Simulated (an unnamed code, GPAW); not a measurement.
# Cutoff, mesh and smearing for Si/Rh(100)

Aim: the settings at which the work function of Si/Rh(100) stops moving.

Main program and level: GPAW 26.7.0 and the unnamed code; unnamed-code plane waves; slab in vacuum with a dipole correction, relaxation; PAW set soft_1, in the first sound run; inputs show where later runs differ.

Report form: the programs' logs are mostly left out.

## Step 1: The structure

The cell holds 17 atoms: 16 Rh and 1 Si. Cell: a = 5.374 Å, b = 5.374 Å, c = 26.357 Å, α = 90.0°, β = 90.0°, γ = 90.0°. Vacuum lies along c.

## Step 2: Relaxing the atoms

Forces are removed first; all later runs use this geometry. The lowest 8 atoms are held at bulk positions and keep their forces.

The input, input.yaml:

```yaml
crystal:
  lattice:
    - [5.374011537, 0.0, 0.0]
    - [0.0, 5.374011537, 0.0]
    - [0.0, 0.0, 26.3565]
  atoms:
    - { symbol: Rh, position: [0.25, 0.25, 0.3414717432] }
    - { symbol: Rh, position: [0.0, 0.0, 0.4135602223] }
    - { symbol: Rh, position: [0.25, 0.25, 0.4856487015] }
    - { symbol: Rh, position: [0.0, 0.0, 0.5577371806] }
    - { symbol: Rh, position: [0.25, 0.75, 0.3414717432] }
    - { symbol: Rh, position: [0.0, 0.5, 0.4135602223] }
    - { symbol: Rh, position: [0.25, 0.75, 0.4856487015] }
    - { symbol: Rh, position: [0.0, 0.5, 0.5577371806] }
    - { symbol: Rh, position: [0.75, 0.25, 0.3414717432] }
    - { symbol: Rh, position: [0.5, 0.0, 0.4135602223] }
    - { symbol: Rh, position: [0.75, 0.25, 0.4856487015] }
    - { symbol: Rh, position: [0.5, 0.0, 0.5577371806] }
    - { symbol: Rh, position: [0.75, 0.75, 0.3414717432] }
    - { symbol: Rh, position: [0.5, 0.5, 0.4135602223] }
    - { symbol: Rh, position: [0.75, 0.75, 0.4856487015] }
    - { symbol: Rh, position: [0.5, 0.5, 0.5577371806] }
    - { symbol: Si, position: [0.0, 0.0, 0.6585282568] }
kpoints:
  mp_grid: { grid: [6, 6, 1] }
hamiltonian:
  xc: pbe
  pseudopotentials: { kind: paw, paw: { folder: soft_1 } }
scf:
  occupations: { method: fermi_dirac, width: 0.1 }
efield:
  axis: 3
  dipole_correction: true
  ramp_width: 0.05
relax:
  f_tol: 0.02
  max_steps: 60
  constraints: [{ sites: [0, 1, 4, 5, 8, 9, 12, 13] }]
output:
  write_potential: true
  write_density: true
  volumetric_format: npy
```

Launch:

```
dft run input.yaml --threads 4 --pin off --max-ram 8192MiB --backend cpu --events-out ev --progress --plain --runs-dir out
```

The job ended after 3.2 min (4 threads of Arm Neoverse V2, shared host; peak memory 2.7 GiB).

The steps of the relaxation:

```
step  energy less that of the first step (eV)  largest force component (eV/Å)
   1                                   0.0000                          3.3345
   2                                  -0.7940                          2.9001
   3                                  -1.2416                          0.7011
   4                                  -1.3374                          0.1868
   5                                  -1.3449                          0.0369
   6                                  -1.3455                          0.0103
```

Forces are held to the 8 operations that the run works with; a distortion that breaks them can't arise in this run.

The atoms that moved most (Å):

```
atom      dx      dy      dz  length
Si17   0.000   0.000  -0.590   0.590
 Rh4   0.000   0.000  -0.073   0.073
Rh12   0.000   0.000   0.059   0.059
 Rh8   0.000   0.000   0.059   0.059
Rh15  -0.012  -0.012   0.042   0.046
 Rh7   0.012  -0.012   0.042   0.046
Rh11  -0.012   0.012   0.042   0.046
 Rh3   0.012   0.012   0.042   0.046
```

The relaxed structure:

```
Rh Si
1.0
     5.37401    0.00000    0.00000
     0.00000    5.37401    0.00000
     0.00000    0.00000   26.35650
Rh Si
16 1
Direct
  0.25000 0.25000 0.34147
  0.00000 0.00000 0.41356
  0.25220 0.25220 0.48726
  0.00000 0.00000 0.55496
  0.25000 0.75000 0.34147
  0.00000 0.50000 0.41356
  0.25220 0.74780 0.48726
  0.00000 0.50000 0.55997
  0.75000 0.25000 0.34147
  0.50000 0.00000 0.41356
  0.74780 0.25220 0.48726
  0.50000 0.00000 0.55997
  0.75000 0.75000 0.34147
  0.50000 0.50000 0.41356
  0.74780 0.74780 0.48726
  0.50000 0.50000 0.55869
  0.00000 0.00000 0.63616
```

Numbers from this step:

```
free energy             : -103074.3201 eV
smearing term TS        : 0.9607 eV
symmetry operations     : 8
upper work function     : 4.681 eV
lower work function     : 5.064 eV
dipole along the normal : 0.06115 e·Å
dipole field            : 0.01454 V/Å
vacuum level above      : 7.998 eV
vacuum level below      : 8.381 eV
```

The electrostatic potential energy of an electron (with the applied field's), less the Fermi level, planar mean oscillates, so the rows of the table below give means over windows of 1 Å about each position, cut where the curve ends. Its maxima inside the range that stand out by 2 % of the span (Å: eV): 10.0: -3.22, 11.9: -2.89, 13.8: -3.86, 16.0: 1.78. Its minima: 8.9: -20.0, 10.8: -20.4, 12.9: -20.5, 14.6: -19.9, 16.7: 0.488.

Electrostatic potential energy of an electron (with the applied field's), less the Fermi level, planar mean against z; means over each step:

```csv
z (Å),"electrostatic potential energy of an electron (with the applied field's), less the Fermi level, planar mean (eV)"
0,4.95
1,5.06
2,5.06
3,5.06
4,5.06
5,5.06
6,5.04
7,4.68
8,-0.844
9,-17.1
10,-7.55
11,-17.1
12,-7.55
13,-16.8
14,-9.09
15,-14.8
16,0.653
17,0.963
18,3.90
19,4.62
20,4.68
21,4.68
22,4.68
23,4.68
24,4.68
25,4.68
26,4.74
```

The valence density, planar mean oscillates, so the rows of the table below give means over windows of 1.9 Å about each position, cut where the curve ends. Its maxima inside the range that stand out by 2 % of the span (Å: e/Å³): 8.9: 2.15, 10.8: 2.18, 12.9: 2.20, 14.6: 2.14. Its minima: 10.0: 0.437, 11.9: 0.410, 13.8: 0.456.

Table of valence density, planar mean by z; means over each step:

z (Å), valence density, planar mean (e/Å³) and a bar:
```
     4.75       0.00 
     6.65       0.01 
     8.55       1.07 ##########################
    10.45       1.24 ##############################
    12.35       1.21 #############################
    14.25       1.24 ##############################
    16.15       0.23 #####
    18.05       0.03 #
    19.95       0.00 
    21.85       0.00
```

The relaxation lowered the energy of the cell by 1.35 eV.

## Step 3: Plane waves, PBE

The work function is the vacuum plateau of the electrostatic potential less the Fermi level; a dipole layer lets the two faces have plateaus of their own.

This step: GPAW, PAW setups; slab in vacuum (GPAW 26.7.0).

The input, run.py:

```python
import json
import numpy as np
from ase import Atoms
from gpaw import GPAW, PW

slab = Atoms(
    ['Rh', 'Rh', 'Rh', 'Rh', 'Rh', 'Rh', 'Rh', 'Rh', 'Rh', 'Rh', 'Rh', 'Rh', 'Rh', 'Rh', 'Rh', 'Rh', 'Si'],
    positions=[
        [1.34350, 1.34350, 9.00000],
        [0.00000, 0.00000, 10.90000],
        [1.35535, 1.35535, 12.84248],
        [-0.00000, 0.00000, 14.62677],
        [1.34350, 4.03051, 9.00000],
        [0.00000, 2.68701, 10.90000],
        [1.35535, 4.01866, 12.84248],
        [0.00000, 2.68701, 14.75886],
        [4.03051, 1.34350, 9.00000],
        [2.68701, 0.00000, 10.90000],
        [4.01866, 1.35535, 12.84248],
        [2.68701, -0.00000, 14.75886],
        [4.03051, 4.03051, 9.00000],
        [2.68701, 2.68701, 10.90000],
        [4.01866, 4.01866, 12.84248],
        [2.68701, 2.68701, 14.72519],
        [-0.00000, 0.00000, 16.76699]],
    cell=[[5.37401, 0.0, 0.0], [0.0, 5.37401, 0.0], [0.0, 0.0, 26.3565]],
    pbc=[True, True, False])

slab.calc = GPAW(mode=PW(400), xc='PBE', kpts={'size': (6, 6, 1), 'gamma': True},
                 occupations={'name': 'fermi-dirac', 'width': 0.1}, nbands='200%',
                 convergence={'density': 1e-05}, maxiter=200,
                 poissonsolver={'dipolelayer': 'xy'},
                 symmetry={'tolerance': 1e-3}, txt='slab.txt')
result = {}
energy = slab.get_potential_energy()
fermi = slab.calc.get_fermi_level()
v = slab.calc.get_electrostatic_potential().mean((0, 1)) - fermi
n = slab.calc.get_pseudo_density().mean((0, 1))
L = slab.cell[2, 2]
z = np.arange(len(v)) * L / len(v)
low, high = slab.positions[:, 2].min(), slab.positions[:, 2].max()
below, above = np.interp([low - 6.8, high + 6.8], z, v)
slopes = [np.interp(x, z, np.gradient(v, z)) for x in (low - 6.8, high + 6.8)]
eps = np.array([[slab.calc.get_eigenvalues(k, s) for k in range(len(slab.calc.get_ibz_k_points()))]
                for s in range(slab.calc.get_number_of_spins())]) - fermi
top, bottom = eps[eps < 0].max(), eps[eps > 0].min()
dipole = slab.get_dipole_moment()[2]
print(f'energy {energy:.4f} eV, Fermi level {fermi:.4f} eV, dipole {dipole:.5f} e A')
print(f'potential 6.8 A off the faces, from the Fermi level: lower {below:.4f} eV, upper {above:.4f} eV')
print(f'slope of the potential there: lower {slopes[0]:.5f}, upper {slopes[1]:.5f} eV/A')
print(f'nearest levels on the mesh: {top:.4f} and {bottom:.4f} eV')
print('magnetic moment', round(slab.get_magnetic_moment(), 3))
result.update(energy=energy, fermi=fermi, dipole=dipole, below=below, above=above, slopes=slopes, edges=[top, bottom],
              z=z.tolist(), v=v.tolist(), n=n.tolist(), positions=slab.positions.tolist(),
              forces=slab.get_forces(apply_constraint=False).tolist(), moments=slab.get_magnetic_moments().tolist())
json.dump(result, open('result.json', 'w'))
```

Launch:

```
OMP_NUM_THREADS=1 OPENBLAS_NUM_THREADS=1 python run.py
```

Numbers from this step:

```yaml
dipole_along_the_normal: 0.05729 e·Å
levels_nearest_the_fermi_level_on_the_mesh: -0.004943, 0.01096 eV from the Fermi level
upper_work_function: 4.685 eV
lower_work_function: 5.045 eV
```

Electrostatic potential energy of an electron (without an applied field's), less the Fermi level, planar mean against z:

z (Å), electrostatic potential energy of an electron (without an applied field's), less the Fermi level, planar mean (eV) and a bar from the least value:
```
      0.0        4.9 ##############################
      0.5        5.0 ##############################
      1.0        5.0 ##############################
      1.5        5.0 ##############################
      2.0        5.0 ##############################
      2.5        5.0 ##############################
      3.0        5.0 ##############################
      3.5        5.0 ##############################
      4.0        5.0 ##############################
      4.5        5.0 ##############################
      5.0        5.0 ##############################
      5.5        5.0 ##############################
      6.0        5.0 ##############################
      6.5        5.0 ##############################
      7.0        4.8 ##############################
      7.5        4.0 #############################
      8.0        1.1 ##########################
      8.5       -9.4 ##############
      9.0      -21.5 
      9.5       -9.9 #############
     10.0       -3.0 #####################
     10.5      -13.4 #########
     11.0      -21.3 
     11.5       -7.4 ################
     12.0       -3.2 #####################
     12.5      -15.3 #######
     13.0      -20.4 #
     13.5       -6.3 #################
     14.0       -5.1 ###################
     14.5      -18.5 ###
     15.0      -16.5 ######
     15.5       -2.2 ######################
     16.0        1.8 ##########################
     16.5       -0.3 ########################
     17.0       -0.5 ########################
     17.5        2.7 ###########################
     18.0        4.1 #############################
     18.5        4.5 #############################
     19.0        4.6 ##############################
     19.5        4.7 ##############################
     20.0        4.7 ##############################
     20.5        4.7 ##############################
     21.0        4.7 ##############################
     21.5        4.7 ##############################
     22.0        4.7 ##############################
     22.5        4.7 ##############################
     23.0        4.7 ##############################
     23.5        4.7 ##############################
     24.0        4.7 ##############################
     24.5        4.7 ##############################
     25.0        4.7 ##############################
     25.5        4.7 ##############################
     26.0        4.7 ##############################
```

The pseudo valence density, planar mean oscillates, so the rows of the table below give means over windows of 1.9 Å about each position, cut where the curve ends. Its maxima inside the range that stand out by 2 % of the span (Å: e/Å³): 9.1: 2.21, 11.0: 2.22, 12.9: 2.27, 14.8: 2.20. Its minima: 9.9: 0.420, 11.8: 0.399, 13.7: 0.436.

Table of pseudo valence density, planar mean by z; means over each step:

```
z (Å)  pseudo valence density, planar mean (e/Å³)
 4.75                                      7.6e-5
 6.65                                      0.0107
 8.55                                       0.954
10.45                                        1.09
12.35                                        1.07
14.25                                        1.10
16.15                                       0.193
18.05                                      0.0259
19.95                                      3.4e-4
21.85                                      2.3e-6
```

Force by atom:

```
atom  x (eV/Å)  y (eV/Å)  z (eV/Å)   size
 Rh1    -0.005    -0.005     0.196  0.196
 Rh2     0.000     0.000    -0.173  0.173
 Rh3    -0.003    -0.003    -0.006  0.008
 Rh4     0.000     0.000    -0.064  0.064
 Rh5    -0.005     0.005     0.196  0.196
 Rh6     0.000     0.000    -0.193  0.193
 Rh7    -0.003     0.003    -0.006  0.008
 Rh8     0.000     0.000     0.102  0.102
 Rh9     0.005    -0.005     0.196  0.196
Rh10     0.000     0.000    -0.193  0.193
Rh11     0.003    -0.003    -0.006  0.008
Rh12     0.000     0.000     0.102  0.102
Rh13     0.005     0.005     0.196  0.196
Rh14     0.000     0.000    -0.633  0.633
Rh15     0.003     0.003    -0.006  0.008
Rh16     0.000     0.000     0.117  0.117
Si17     0.000     0.000     0.186  0.186
```

The potential is flat to 4.4e-5 eV/Å where it is read, so the vacuum is wide enough. The geometry is the other program's minimum; here the largest force on a free atom is 0.19 eV/Å.

## Step 4: Cutoff 200

The cutoff limits how sharply the smooth valence waves can vary, which tells mostly near the atoms.

run.py, as its differences from that of step 3:

```diff
@@ -28,3 +28,3 @@
 
-slab.calc = GPAW(mode=PW(400), xc='PBE', kpts={'size': (6, 6, 1), 'gamma': True},
+slab.calc = GPAW(mode=PW(200), xc='PBE', kpts={'size': (6, 6, 1), 'gamma': True},
                  occupations={'name': 'fermi-dirac', 'width': 0.1}, nbands='200%',
```

The run finished. A setting was moved off its sound value on purpose, so it serves as a test and not as the result.

The fault put into the input: a cutoff under that of the base run: the energy of the cell lies 8.7 eV from the base value (ecut = 200).

Side by side:

```csv
quantity,this run,sound run,difference
dipole along the normal (e·Å),0.054909,0.057294,-0.00238
upper work function (eV),4.6846,4.6854,-8.1e-4
lower work function (eV),5.0943,5.0448,0.0495
```

The two runs differ clearly in the lower work function: 5.09 eV against 5.04 eV.

## Step 5: Cutoff 300

run.py, as its differences from that of step 4:

```diff
@@ -28,3 +28,3 @@
 
-slab.calc = GPAW(mode=PW(200), xc='PBE', kpts={'size': (6, 6, 1), 'gamma': True},
+slab.calc = GPAW(mode=PW(300), xc='PBE', kpts={'size': (6, 6, 1), 'gamma': True},
                  occupations={'name': 'fermi-dirac', 'width': 0.1}, nbands='200%',
```

The run finished. A setting was moved off its sound value on purpose, so it serves as a test and not as the result.

The fault put into the input: a cutoff under that of the base run: the energy of the cell lies 3.9 eV from the base value (ecut = 300).

The two runs compared:

| quantity | this run | sound run | difference |
| --- | --- | --- | --- |
| dipole along the normal (e·Å) | 0.058300 | 0.057294 | 0.00101 |
| upper work function (eV) | 4.6932 | 4.6854 | 0.00776 |
| lower work function (eV) | 5.0625 | 5.0448 | 0.0178 |

## Step 6: Cutoff 700: ecut = 700

run.py, as its differences from that of step 5:

```diff
@@ -28,3 +28,3 @@
 
-slab.calc = GPAW(mode=PW(300), xc='PBE', kpts={'size': (6, 6, 1), 'gamma': True},
+slab.calc = GPAW(mode=PW(700), xc='PBE', kpts={'size': (6, 6, 1), 'gamma': True},
                  occupations={'name': 'fermi-dirac', 'width': 0.1}, nbands='200%',
```

This step gave:

```yaml
dipole_along_the_normal: 0.05730 e·Å
levels_nearest_the_fermi_level_on_the_mesh: -0.005042, 0.01092 eV from the Fermi level
upper_work_function: 4.684 eV
lower_work_function: 5.044 eV
```

The electrostatic potential energy of an electron (without an applied field's), less the Fermi level, planar mean oscillates, so the rows of the table below give means over windows of 1.95 Å about each position, cut where the curve ends. Its maxima inside the range that stand out by 2 % of the span (Å: eV): 9.9: -2.80, 11.9: -2.59, 13.7: -3.33, 16.0: 1.79. Its minima: 9.0: -21.6, 10.9: -22.1, 12.9: -22.2, 14.7: -21.6, 16.8: -1.31.

Table of electrostatic potential energy of an electron (without an applied field's), less the Fermi level, planar mean by z; means over each step:

| z (Å) | electrostatic potential energy of an electron (without an applied field's), less the Fermi level, planar mean (eV) |
| --- | --- |
| 0.97 | 5.03 |
| 2.92 | 5.04 |
| 4.87 | 5.04 |
| 6.82 | 4.59 |
| 8.77 | -10.2 |
| 10.72 | -11.5 |
| 12.67 | -11.5 |
| 14.62 | -11.0 |
| 16.57 | 0.574 |
| 18.52 | 4.31 |
| 20.47 | 4.68 |
| 22.42 | 4.68 |
| 24.38 | 4.68 |

Table of pseudo valence density, planar mean by z:

z (Å), pseudo valence density, planar mean (e/Å³) and a bar:
```
      5.5       0.00 
      6.0       0.00 
      6.5       0.00 
      7.0       0.01 
      7.5       0.04 #
      8.0       0.17 ##
      8.5       0.76 ##########
      9.0       2.19 ##############################
      9.5       0.82 ###########
     10.0       0.43 ######
     10.5       1.09 ###############
     11.0       2.09 #############################
     11.5       0.62 ########
     12.0       0.42 ######
     12.5       1.28 ##################
     13.0       1.97 ###########################
     13.5       0.54 #######
     14.0       0.51 #######
     14.5       1.74 ########################
     15.0       1.50 #####################
     15.5       0.35 #####
     16.0       0.14 ##
     16.5       0.08 #
     17.0       0.06 #
     17.5       0.05 #
     18.0       0.02 
     18.5       0.01 
     19.0       0.00 
     19.5       0.00 
     20.0       0.00
```

Force by atom:

```
atom  x (eV/Å)  y (eV/Å)  z (eV/Å)   size
 Rh1    -0.006    -0.006     0.202  0.202
 Rh2     0.000     0.000    -0.172  0.172
 Rh3    -0.002    -0.002    -0.006  0.007
 Rh4     0.000     0.000    -0.072  0.072
 Rh5    -0.006     0.006     0.202  0.202
 Rh6     0.000     0.000    -0.195  0.195
 Rh7    -0.002     0.002    -0.006  0.007
 Rh8     0.000     0.000     0.096  0.096
 Rh9     0.006    -0.006     0.202  0.202
Rh10     0.000     0.000    -0.195  0.195
Rh11     0.002    -0.002    -0.006  0.007
Rh12     0.000     0.000     0.096  0.096
Rh13     0.006     0.006     0.202  0.202
Rh14     0.000     0.000    -0.633  0.633
Rh15     0.002     0.002    -0.006  0.007
Rh16     0.000     0.000     0.107  0.107
Si17     0.000     0.000     0.182  0.182
```

The upper face's work function is 4.684 eV, against 4.685 eV in the first plane-wave PBE run at this geometry.

## Step 7: K mesh 2×2

The mesh in the plane samples the bands: a metal's Fermi level needs it dense, and band edges must lie on it.

run.py, as its differences from that of step 6:

```diff
@@ -28,3 +28,3 @@
 
-slab.calc = GPAW(mode=PW(700), xc='PBE', kpts={'size': (6, 6, 1), 'gamma': True},
+slab.calc = GPAW(mode=PW(400), xc='PBE', kpts={'size': (2, 2, 1), 'gamma': True},
                  occupations={'name': 'fermi-dirac', 'width': 0.1}, nbands='200%',
```

The run finished with changed settings (kpts = [2, 2]); it serves as a test.

The two runs compared:

| quantity | this run | sound run | difference |
| --- | --- | --- | --- |
| dipole along the normal (e·Å) | 0.041995 | 0.057294 | -0.0153 |
| upper work function (eV) | 4.6302 | 4.6854 | -0.0552 |
| lower work function (eV) | 4.8938 | 5.0448 | -0.151 |

One result that differs is the dipole along the normal, 0.0420 e·Å against 0.0573 e·Å.

## Step 8: K mesh 4×4

run.py, as its differences from that of step 7:

```diff
@@ -28,3 +28,3 @@
 
-slab.calc = GPAW(mode=PW(400), xc='PBE', kpts={'size': (2, 2, 1), 'gamma': True},
+slab.calc = GPAW(mode=PW(400), xc='PBE', kpts={'size': (4, 4, 1), 'gamma': True},
                  occupations={'name': 'fermi-dirac', 'width': 0.1}, nbands='200%',
```

The run finished with changed settings (kpts = [4, 4]); it serves as a test.

The two runs compared:

| quantity | this run | sound run | difference |
| --- | --- | --- | --- |
| dipole along the normal (e·Å) | 0.062246 | 0.057294 | 0.00495 |
| upper work function (eV) | 4.6691 | 4.6854 | -0.0163 |
| lower work function (eV) | 5.0595 | 5.0448 | 0.0147 |

One result that differs is the dipole along the normal, 0.0622 e·Å against 0.0573 e·Å.

(Continued in part 2 of 2.)

[Logs are printed without paths, hosts, clocks, repeated set-up lines and the standing remarks that a program may print on its own settings, such as how far it seeks lower states.]

[Hosts, paths, dates, database ids (printed as entryN), source tags and the programs' standing remarks are cut or masked in the printed files.]
